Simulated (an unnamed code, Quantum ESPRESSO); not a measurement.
# Band offsets of the AlN/SiC(110) superlattice, 5 + 5 layers, a = 4.302 Å, part 5 of 7

Aim: valence and conduction offsets of the AlN/SiC(110) superlattice, 5 + 5 layers, a = 4.302 Å from the line-up of mean potentials.

Quantum ESPRESSO 7.5; plane-wave DFT, LDA, GBRV ultrasoft pseudopotentials; cross-check by the unnamed code with PAW datasets.

So far. Step 6 (Planar and running averages of bulk AlN): In a crystal the running mean should be flat; that of average.x keeps a ripple of 0.24 eV. The line-up therefore uses an exact Fourier window on the same potential. Step 10 (Planar and running averages of bulk SiC): In a crystal the running mean should be flat; that of average.x keeps a ripple of 0.24 eV. The line-up therefore uses an exact Fourier window on the same potential.

### Step 11. Ground state of the superlattice

The superlattice gives the step of the mean potential between the two crystals; (110) layers are neutral, so no field builds up.

System of this step: AlN/SiC(110) superlattice, 5 + 5 layers, a = 4.302 Å. The cell holds 20 atoms: 5 Al, 5 N, 5 Si and 5 C. Cell: a = 4.302 Å, b = 3.042 Å, c = 15.210 Å, α = 90.0°, β = 90.0°, γ = 90.0°. Regions: AlN, 10 atoms (5 Al and 5 N); SiC, 10 atoms (5 Si and 5 C). The structure's axis is c.

Input file ab.in:

```
&control
  prefix = 'ab'
  outdir = './out'
  pseudo_dir = './pseudo'
  calculation = 'scf'
  tprnfor = .true.
/
&system
  ibrav = 0
  nat = 20
  ntyp = 4
  ecutwfc = 40
  ecutrho = 200
  occupations = 'smearing'
  smearing = 'fd'
  degauss = 0.002
/
&electrons
  conv_thr = 1e-07
  mixing_beta = 0.5
  electron_maxstep = 120
/
ATOMIC_SPECIES
  Al  26.9815  al_lda_v1.uspp.F.UPF
  N   14.0070  n_lda_v1.2.uspp.F.UPF
  Si  28.0850  si_lda_v1.uspp.F.UPF
  C   12.0110  c_lda_v1.2.uspp.F.UPF
CELL_PARAMETERS angstrom
  4.30200000000000 0.00000000000000 0.00000000000000
  0.00000000000000 3.04197337270000 0.00000000000000
  0.00000000000000 0.00000000000000 15.20986686330000
ATOMIC_POSITIONS crystal
  Al  0.000000000000 0.000000000000 0.000000000000
  N   0.250000000000 0.500000000000 0.000000000000
  Al  0.500000000000 0.500000000000 0.100000000000
  N   0.750000000000 0.000000000000 0.100000000000
  Al  0.000000000000 0.000000000000 0.200000000000
  N   0.250000000000 0.500000000000 0.200000000000
  Al  0.500000000000 0.500000000000 0.300000000000
  N   0.750000000000 0.000000000000 0.300000000000
  Al  0.000000000000 0.000000000000 0.400000000000
  N   0.250000000000 0.500000000000 0.400000000000
  Si  0.500000000000 0.500000000000 0.500000000000
  C   0.750000000000 0.000000000000 0.500000000000
  Si  0.000000000000 0.000000000000 0.600000000000
  C   0.250000000000 0.500000000000 0.600000000000
  Si  0.500000000000 0.500000000000 0.700000000000
  C   0.750000000000 0.000000000000 0.700000000000
  Si  0.000000000000 0.000000000000 0.800000000000
  C   0.250000000000 0.500000000000 0.800000000000
  Si  0.500000000000 0.500000000000 0.900000000000
  C   0.750000000000 0.000000000000 0.900000000000
K_POINTS automatic
  6 8 1 0 0 0
```

The run is started by

```console
OMP_NUM_THREADS=1 mpirun -n 2 pw.x -nk 2 -in ab.in > ab.out
```

Log:

```text
[banner, memory and clock lines left out]
Program PWSCF v.7.5 starts

          URL

     Message from routine setup:
     using ibrav=0 with symmetry is DISCOURAGED, use correct ibrav instead

     G-vector sticks info

     bravais-lattice index     =            0
     lattice parameter (alat)  =       8.1296  a.u.
     unit-cell volume          =    1343.2221 (a.u.)^3
     number of atoms/cell      =           20
     number of atomic types    =            4
     number of electrons       =        80.00
     number of Kohn-Sham states=           48
     kinetic-energy cutoff     =      40.0000  Ry
     charge density cutoff     =     200.0000  Ry
     scf convergence threshold =      1.0E-07
     mixing beta               =       0.5000
     number of iterations used =            8  plain     mixing
     Exchange-correlation= SLA  PZ   NOGX NOGC
                           (   1   1   0   0   0   0   0)

     celldm(1)=   8.129602  celldm(2)=   0.000000  celldm(3)=   0.000000
     celldm(4)=   0.000000  celldm(5)=   0.000000  celldm(6)=   0.000000

     crystal axes: (cart. coord. in units of alat)
               a(1) = (   1.000000   0.000000   0.000000 )
               a(2) = (   0.000000   0.707107   0.000000 )
               a(3) = (   0.000000   0.000000   3.535534 )

     reciprocal axes: (cart. coord. in units 2 pi/alat)
               b(1) = (  1.000000  0.000000  0.000000 )
               b(2) = (  0.000000  1.414214  0.000000 )
               b(3) = (  0.000000  0.000000  0.282843 )

     PseudoPot. # 1 for Al read from file:
     ./pseudo/al_lda_v1.uspp.F.UPF
     Pseudo is Ultrasoft + core correction, Zval =  3.0
     Generated by new atomic code, or converted to UPF format
     Using radial grid of  893 points,  3 beta functions with:
                l(1) =   0
                l(2) =   1
                l(3) =   2
     Q(r) pseudized with  8 coefficients,  rinner =    0.900   0.900   0.900
                                                       0.900   0.900

     PseudoPot. # 2 for N  read from file:
     ./pseudo/n_lda_v1.2.uspp.F.UPF
     Pseudo is Ultrasoft + core correction, Zval =  5.0
     Generated by new atomic code, or converted to UPF format
     Using radial grid of  729 points,  4 beta functions with:
                l(1) =   0
                l(2) =   0
                l(3) =   1
                l(4) =   1
     Q(r) pseudized with  8 coefficients,  rinner =    0.900   0.900   0.900

     PseudoPot. # 3 for Si read from file:
     ./pseudo/si_lda_v1.uspp.F.UPF
     Pseudo is Ultrasoft + core correction, Zval =  4.0
     Generated by new atomic code, or converted to UPF format
     Using radial grid of  899 points,  6 beta functions with:
                l(1) =   0
                l(2) =   0
                l(3) =   1
                l(4) =   1
                l(5) =   2
                l(6) =   2
     Q(r) pseudized with  8 coefficients,  rinner =    0.900   0.900   0.900
                                                       0.900   0.900

     PseudoPot. # 4 for C  read from file:
     ./pseudo/c_lda_v1.2.uspp.F.UPF
     Pseudo is Ultrasoft + core correction, Zval =  4.0
     Generated by new atomic code, or converted to UPF format
     Using radial grid of  721 points,  4 beta functions with:
                l(1) =   0
                l(2) =   0
                l(3) =   1
                l(4) =   1
     Q(r) pseudized with  8 coefficients,  rinner =    1.100   1.100   1.100

     atomic species   valence    mass     pseudopotential
     Al                3.00    26.98150     Al( 1.00)
     N                 5.00    14.00700     N ( 1.00)
     Si                4.00    28.08500     Si( 1.00)
     C                 4.00    12.01100     C ( 1.00)

      2 Sym. Ops. (no inversion) found

   Cartesian axes

     site n.     atom                  positions (alat units)
         1        Al     tau(   1) = (   0.0000000   0.0000000   0.0000000  )
         2        N      tau(   2) = (   0.2500000   0.3535534   0.0000000  )
         3        Al     tau(   3) = (   0.5000000   0.3535534   0.3535534  )
         4        N      tau(   4) = (   0.7500000   0.0000000   0.3535534  )
         5        Al     tau(   5) = (   0.0000000   0.0000000   0.7071068  )
         6        N      tau(   6) = (   0.2500000   0.3535534   0.7071068  )
         7        Al     tau(   7) = (   0.5000000   0.3535534   1.0606602  )
         8        N      tau(   8) = (   0.7500000   0.0000000   1.0606602  )
         9        Al     tau(   9) = (   0.0000000   0.0000000   1.4142136  )
        10        N      tau(  10) = (   0.2500000   0.3535534   1.4142136  )
        11        Si     tau(  11) = (   0.5000000   0.3535534   1.7677670  )
        12        C      tau(  12) = (   0.7500000   0.0000000   1.7677670  )
        13        Si     tau(  13) = (   0.0000000   0.0000000   2.1213203  )
        14        C      tau(  14) = (   0.2500000   0.3535534   2.1213203  )
        15        Si     tau(  15) = (   0.5000000   0.3535534   2.4748737  )
        16        C      tau(  16) = (   0.7500000   0.0000000   2.4748737  )
        17        Si     tau(  17) = (   0.0000000   0.0000000   2.8284271  )
        18        C      tau(  18) = (   0.2500000   0.3535534   2.8284271  )
        19        Si     tau(  19) = (   0.5000000   0.3535534   3.1819805  )
        20        C      tau(  20) = (   0.7500000   0.0000000   3.1819805  )

     number of k points=    20  Fermi-Dirac smearing, width (Ry)=  0.0020
                       cart. coord. in units 2pi/alat
        k(    1) = (   0.0000000   0.0000000   0.0000000), wk =   0.0416667
        k(    2) = (   0.0000000   0.1767767   0.0000000), wk =   0.0833333
        k(    3) = (   0.0000000   0.3535534   0.0000000), wk =   0.0833333
        k(    4) = (   0.0000000   0.5303301   0.0000000), wk =   0.0833333
        k(    5) = (   0.0000000  -0.7071068   0.0000000), wk =   0.0416667
        k(    6) = (   0.1666667   0.0000000   0.0000000), wk =   0.0833333
        k(    7) = (   0.1666667   0.1767767   0.0000000), wk =   0.1666667
        k(    8) = (   0.1666667   0.3535534   0.0000000), wk =   0.1666667
        k(    9) = (   0.1666667   0.5303301   0.0000000), wk =   0.1666667
        k(   10) = (   0.1666667  -0.7071068   0.0000000), wk =   0.0833333
        k(   11) = (   0.3333333   0.0000000   0.0000000), wk =   0.0833333
        k(   12) = (   0.3333333   0.1767767   0.0000000), wk =   0.1666667
        k(   13) = (   0.3333333   0.3535534   0.0000000), wk =   0.1666667
        k(   14) = (   0.3333333   0.5303301   0.0000000), wk =   0.1666667
[...]
k = 0.1667-0.7071 0.0000 (  5742 PWs)   bands (ev):

    -5.5833  -5.4611  -5.1488  -4.8797  -4.7259  -2.7536  -2.7408  -1.8818
    -1.7744  -1.1212   1.5506   2.0595   2.0730   2.2278   2.2788   2.6360
     2.7017   2.7165   2.9047   2.9081   4.6782   4.7088   5.0817   5.1032
     5.1148   5.1542   5.5574   5.6652   5.7344   5.8278   5.8288   5.9177
     6.1443   6.1818   6.3076   6.3707   6.7137   7.2200   7.3680   8.2005
    11.5139  11.6218  11.6905  11.7517  13.4340  13.5146  13.6451  13.6821

          k = 0.3333 0.0000 0.0000 (  5754 PWs)   bands (ev):

    -6.8969  -6.5584  -5.9871  -5.3807  -5.3517  -5.1048  -4.0311  -3.2381
    -2.7788  -2.6157   1.0865   1.1731   2.1340   2.2616   2.8995   2.9699
     3.9764   4.5223   4.6900   5.7431   5.7567   6.1588   6.2638   6.3636
     6.5045   6.5512   6.6571   6.6742   6.9948   7.1223   7.1364   7.1370
     7.5767   7.5875   7.7834   8.1771   8.2211   8.3540   8.3738   8.5399
    12.0614  13.2523  13.3315  14.0269  14.7166  14.7562  15.0500  15.0511

          k = 0.3333 0.1768 0.0000 (  5738 PWs)   bands (ev):

    -6.7515  -6.4243  -5.8621  -5.2883  -5.2543  -4.9207  -3.8473  -3.0626
    -2.6040  -2.4439   1.2663   1.3538   2.2762   2.4113   2.9433   3.0372
     3.6980   4.4228   4.6623   5.2092   5.2421   5.7563   5.9150   5.9154
     5.9655   6.2569   6.4410   6.5351   6.6273   6.6515   6.9528   7.0171
     7.1784   7.2075   7.4065   7.4611   7.8068   7.8523   8.6223   8.6776
    12.6614  13.9327  14.0260  14.3253  14.7293  14.7512  14.9867  15.2265

          k = 0.3333 0.3536 0.0000 (  5735 PWs)   bands (ev):

    -6.3493  -6.0619  -5.5405  -5.0672  -5.0099  -4.3693  -3.3100  -2.5825
    -2.1044  -1.9682   1.7476   1.8145   2.3747   2.6049   2.7804   2.8574
     2.8854   3.7249   4.0561   4.3160   4.3936   4.4898   4.5557   4.7398
     5.5932   5.6242   5.8397   6.0169   6.0428   6.3631   6.5034   6.5199
     6.8477   6.9055   7.1188   7.1278   7.5409   7.7188   8.3812   8.5046
    13.4911  13.5529  13.6352  14.1321  14.2584  14.5963  14.6240  14.7506

          k = 0.3333 0.5303 0.0000 (  5738 PWs)   bands (ev):

    -5.8193  -5.6166  -5.1925  -4.8763  -4.7622  -3.4844  -2.4800  -2.0872
    -1.4202  -1.3964   1.1013   1.5598   1.9134   2.2594   2.4518   2.4874
     2.7734   2.8440   3.0626   3.2201   3.4932   3.5072   4.7442   4.7587
     4.8817   4.9624   5.6074   5.6962   6.1453   6.1949   6.2438   6.3143
     6.4758   6.7897   6.9076   7.1174   7.2821   7.4099   8.0295   8.2638
    12.9347  12.9359  13.4737  13.5110  14.0555  14.2202  14.4763  14.7577

          k = 0.3333-0.7071 0.0000 (  5750 PWs)   bands (ev):

    -5.5036  -5.3893  -5.0702  -4.8257  -4.6696  -2.4725  -2.4554  -1.6151
    -1.5710  -0.9451   1.0834   1.1740   1.4382   1.6734   1.6736   1.9621
     2.2131   2.5972   2.8598   3.0388   3.9341   4.0503   4.4567   4.5060
     5.0897   5.3183   5.5624   5.6210   5.6425   5.6882   6.0218   6.2419
     6.5676   6.6627   6.9305   7.0748   7.2593   7.4297   7.6302   8.2657
    12.8336  13.0396  13.0557  13.3112  13.9243  13.9978  14.1652  14.1778

          k =-0.5000 0.0000 0.0000 (  5748 PWs)   bands (ev):

    -6.4768  -6.3089  -6.0576  -5.6799  -5.5455  -4.3812  -4.3055  -3.5380
    -3.3148  -2.7953   0.8801   1.2113   1.5470   1.8330   3.4247   3.4826
     3.7363   3.8995   5.3299   5.3981   6.3660   6.4605   6.5560   6.6573
     6.7392   6.8008   6.8963   6.9073   6.9130   7.0013   7.4059   7.4533
     7.4899   7.6997   7.8031   7.8881   7.9286   8.1415   8.1525   8.1662
    13.2929  13.6881  14.1781  14.4574  14.5183  14.7404  15.0888  15.1248

          k =-0.5000 0.1768 0.0000 (  5752 PWs)   bands (ev):

    -6.3532  -6.1909  -5.9332  -5.5693  -5.4326  -4.1871  -4.1204  -3.3497
    -3.1364  -2.6129   1.0580   1.3894   1.7235   2.0129   3.4281   3.5111
     3.6759   3.9050   4.6920   4.8314   5.7043   5.7885   6.0503   6.1047
     6.2635   6.4028   6.6091   6.6855   6.7325   6.7673   6.8931   7.0281
     7.0866   7.4172   7.5625   7.6408   7.9764   8.0922   8.2077   8.2700
    13.7317  14.1924  14.6970  15.0249  15.1557  15.2081  15.3317  15.4631

          k =-0.5000 0.3536 0.0000 (  5734 PWs)   bands (ev):

    -6.0255  -5.8799  -5.6026  -5.2801  -5.1367  -3.6260  -3.5851  -2.8043
    -2.6252  -2.0886   1.5478   1.8694   2.2037   2.5106   2.9094   3.0233
     3.1861   3.3181   3.3827   3.3865   4.8587   4.8885   4.8924   4.9131
     5.2782   5.3008   5.4552   5.5398   6.5779   6.7417   6.7614   6.7726
     6.9284   6.9670   7.3584   7.6253   7.8090   7.8102   8.1920   8.2304
    14.1712  14.3957  14.5960  14.6304  14.7688  15.0050  15.4217  15.4412

          k =-0.5000 0.5303 0.0000 (  5740 PWs)   bands (ev):

    -5.6428  -5.5203  -5.2141  -4.9505  -4.7978  -2.8136  -2.8023  -2.0022
    -1.8979  -1.3353   1.4716   1.5211   1.8716   1.9080   1.9537   2.1297
     2.3413   2.6971   2.9822   3.1147   3.6500   3.7890   4.1296   4.1414
     5.0760   5.3537   5.6859   5.6923   5.9165   6.0358   6.0386   6.2371
     6.9892   6.9961   7.0828   7.2224   7.6370   7.8436   8.0251   8.2215
    13.9167  14.0985  14.1237  14.2082  14.5754  14.9234  14.9345  15.0846

          k =-0.5000-0.7071 0.0000 (  5736 PWs)   bands (ev):

    -5.4620  -5.3521  -5.0291  -4.7980  -4.6406  -2.3011  -2.2618  -1.4470
    -1.4450  -0.8430   0.6386   0.6809   1.1151   1.3118   1.5217   1.6790
     2.2288   2.6497   3.0115   3.0753   3.6476   3.7639   4.3230   4.3242
     4.9896   5.1137   5.2603   5.3584   5.6500   5.7103   6.1401   6.6454
     6.7588   6.7718   6.8419   7.1483   7.4287   7.7692   8.0531   8.2809
    13.7415  13.9659  14.1063  14.2233  14.4736  14.8012  14.8588  15.0804

     the Fermi energy is     9.8754 ev

!    total energy              =    -241.03834625 Ry
     estimated scf accuracy    <          8.9E-09 Ry
     smearing contrib. (-TS)   =      -0.00000000 Ry
     internal energy E=F+TS    =    -241.03834625 Ry

     The total energy is F=E-TS. E is the sum of the following terms:
     one-electron contribution =      26.53704323 Ry
     hartree contribution      =      39.01186038 Ry
     xc contribution           =     -90.04624089 Ry
     ewald contribution        =    -216.54100897 Ry

     convergence has been achieved in  12 iterations

     Forces acting on atoms (cartesian axes, Ry/au):

     atom    1 type  1   force =     0.00981924    0.00000000    0.02439601
     atom    2 type  2   force =     0.04771736    0.00000000   -0.03320695
     atom    3 type  1   force =     0.01093790    0.00000000    0.00233795
     atom    4 type  2   force =     0.00389367    0.00000000    0.00968167
     atom    5 type  1   force =    -0.00579276    0.00000000   -0.00000139
     atom    6 type  2   force =    -0.00066741    0.00000000   -0.00000145
     atom    7 type  1   force =     0.01093784    0.00000000   -0.00234059
     atom    8 type  2   force =     0.00389369    0.00000000   -0.00968357
     atom    9 type  1   force =     0.00981867    0.00000000   -0.02439708
     atom   10 type  2   force =     0.04771718    0.00000000    0.03320649
     atom   11 type  3   force =     0.00278898    0.00000000   -0.01386609
     atom   12 type  4   force =    -0.05714430    0.00000000    0.03755594
     atom   13 type  3   force =    -0.01200319    0.00000000   -0.00312808
     atom   14 type  4   force =    -0.00796633    0.00000000   -0.01059873
     atom   15 type  3   force =     0.00859761    0.00000000    0.00000247
     atom   16 type  4   force =     0.00177673    0.00000000    0.00000030
     atom   17 type  3   force =    -0.01200254    0.00000000    0.00313131
     atom   18 type  4   force =    -0.00796688    0.00000000    0.01059931
     atom   19 type  3   force =     0.00278965    0.00000000    0.01386755
     atom   20 type  4   force =    -0.05714510    0.00000000   -0.03755508

     Total force =     0.138322     Total SCF correction =     0.000143

     XML data file, charge density, pseudopotentials, collected wavefunctions

```

Numbers from this step:

- free energy: -3279.4938 eV
- Fermi energy: 9.875 eV

The run needed 12 iterations to bring the estimated error under 1e-07 Ry; the largest force on any atom, held or free, is 1.76 eV/Å.

### Step 12. Electrostatic potential of the superlattice

Input file ab.pot.in:

```
&inputpp
  prefix = 'ab'
  outdir = './out'
  filplot = 'ab.pot.dat'
  plot_num = 11
/
```

The run is started by

```console
OMP_NUM_THREADS=1 mpirun -n 2 pp.x -in ab.pot.in > ab.pot.out
```

Log:

```text
[banner, memory and clock lines left out]
Program POST-PROC v.7.5 starts

          URL

     ./out/ab.save/

     IMPORTANT: XC functional enforced from input :
     Exchange-correlation= PZ
                           (   1   1   0   0   0   0   0)
     Any further DFT definition will be discarded
     Please, verify this is what you really want

     Calling punch_plot, plot_num =  11
     Writing data to file  ab.pot.dat
     Message from routine chdens:
     namelist plot not found or invalid, exiting
```

Electrostatic potential energy in the ca plane at fractional y = 0.000, with atoms of Al and N and C and Si within 0.2 Å of it. With pseudopotentials it is smooth inside the atoms' cores, unlike the true potential.

Ten even steps from '0' (-75 eV) to '9' (3 eV), each cell a mean:
```
2478888522588887323788885114788873125888863
5786358766785378656874577557854686567744786
8982017988961048888840168888720388888500588
9994138999972169999961379999831489999722799
9998789999998789999987799999987899999977999
9999999999999999999999999999999999999999999
9999999999999999999999999999999999999999999
9999999999999999999999999999999999999999999
9999999999999999999999999999999999999999999
7789999877899998777899998768999987678999987
3579998634689997434799985325899974236899874
1379997411489986212689984003799962015899852
```
Columns run along c (15.2 Å; values clipped at the 3rd and 97th percentile), rows up along a (4.3 Å). Atoms in or near the plane, at fractional coordinates: Al at (0.00, 0.00), N at (0.10, 0.75), Al at (0.20, 0.00), N at (0.30, 0.75), Al at (0.40, 0.00), C at (0.50, 0.75), Si at (0.60, 0.00), C at (0.70, 0.75), Si at (0.80, 0.00), C at (0.90, 0.75).

### Step 13. Planar and running averages of the superlattice

Input file ab.avg.in:

```
1
ab.pot.dat
1.0
200
3
5.7484965527
```

The run is started by

```console
OMP_NUM_THREADS=1 average.x < ab.avg.in > ab.avg.out
```

Log:

```text
[banner, memory and clock lines left out]
Program AVERAGE v.7.5 starts

          URL

     Reading header from file  ab.pot.dat
     Reading data from file  ab.pot.dat
     Output written to file avg.dat

[...]
```

Numbers from this step:

| Item | Value |
| --- | --- |
| average.x's running mean in the AlN layers, on the run's own zero | 1.904 eV |
| slope of the running mean in the AlN layers | 4.08e-5 eV/Å |
| mean potential by an exact Fourier window in the AlN layers, on the run's own zero | 1.904 eV |
| average.x's running mean in the SiC layers, on the run's own zero | 1.454 eV |
| slope of the running mean in the SiC layers | -1.29e-4 eV/Å |
| mean potential by an exact Fourier window in the SiC layers, on the run's own zero | 1.454 eV |

The potential energy, running mean oscillates, so the rows of the table below give means over windows of 1.52 Å about each position, cut where the curve ends. Its maxima inside the range that stand out by 2 % of the span (Å: eV): 1.5: -7.84, 3.0: -7.84, 4.6: -7.84, 6.0: -7.94, 7.5: -8.18, 9.1: -8.30, 10.6: -8.30, 12.2: -8.30, 13.8: -8.18. Its minima: 0.8: -8.06, 2.3: -8.09, 3.8: -8.09, 5.3: -8.06, 6.9: -8.30, 8.4: -8.56, 9.9: -8.54, 11.4: -8.54, 12.9: -8.56, 14.4: -8.30.

Electrostatic potential energy of an electron; zero at the Fermi level; window 3.0420 Å. The potential energy, running mean by z; means over each step:

```csv
z (Å),"potential energy, running mean (eV)"
0.76,-7.98
2.28,-7.97
3.80,-7.97
5.32,-7.98
6.84,-8.18
8.36,-8.40
9.88,-8.42
11.40,-8.42
12.92,-8.41
14.44,-8.20
```

(Part 5 of 7 ends here.)

[Logs are printed without paths, hosts, clocks, repeated set-up lines and the standing remarks that a program may print on its own settings, such as how far it seeks lower states.]

[Hosts, paths, dates, database ids (printed as entryN), source tags and the programs' standing remarks are cut or masked in the printed files.]

[Maps of the electrostatic potential energy from the unnamed code leave out the sawtooth potential of an applied field or a dipole correction, so their vacuum need not be flat; planar profiles and work functions include it.]
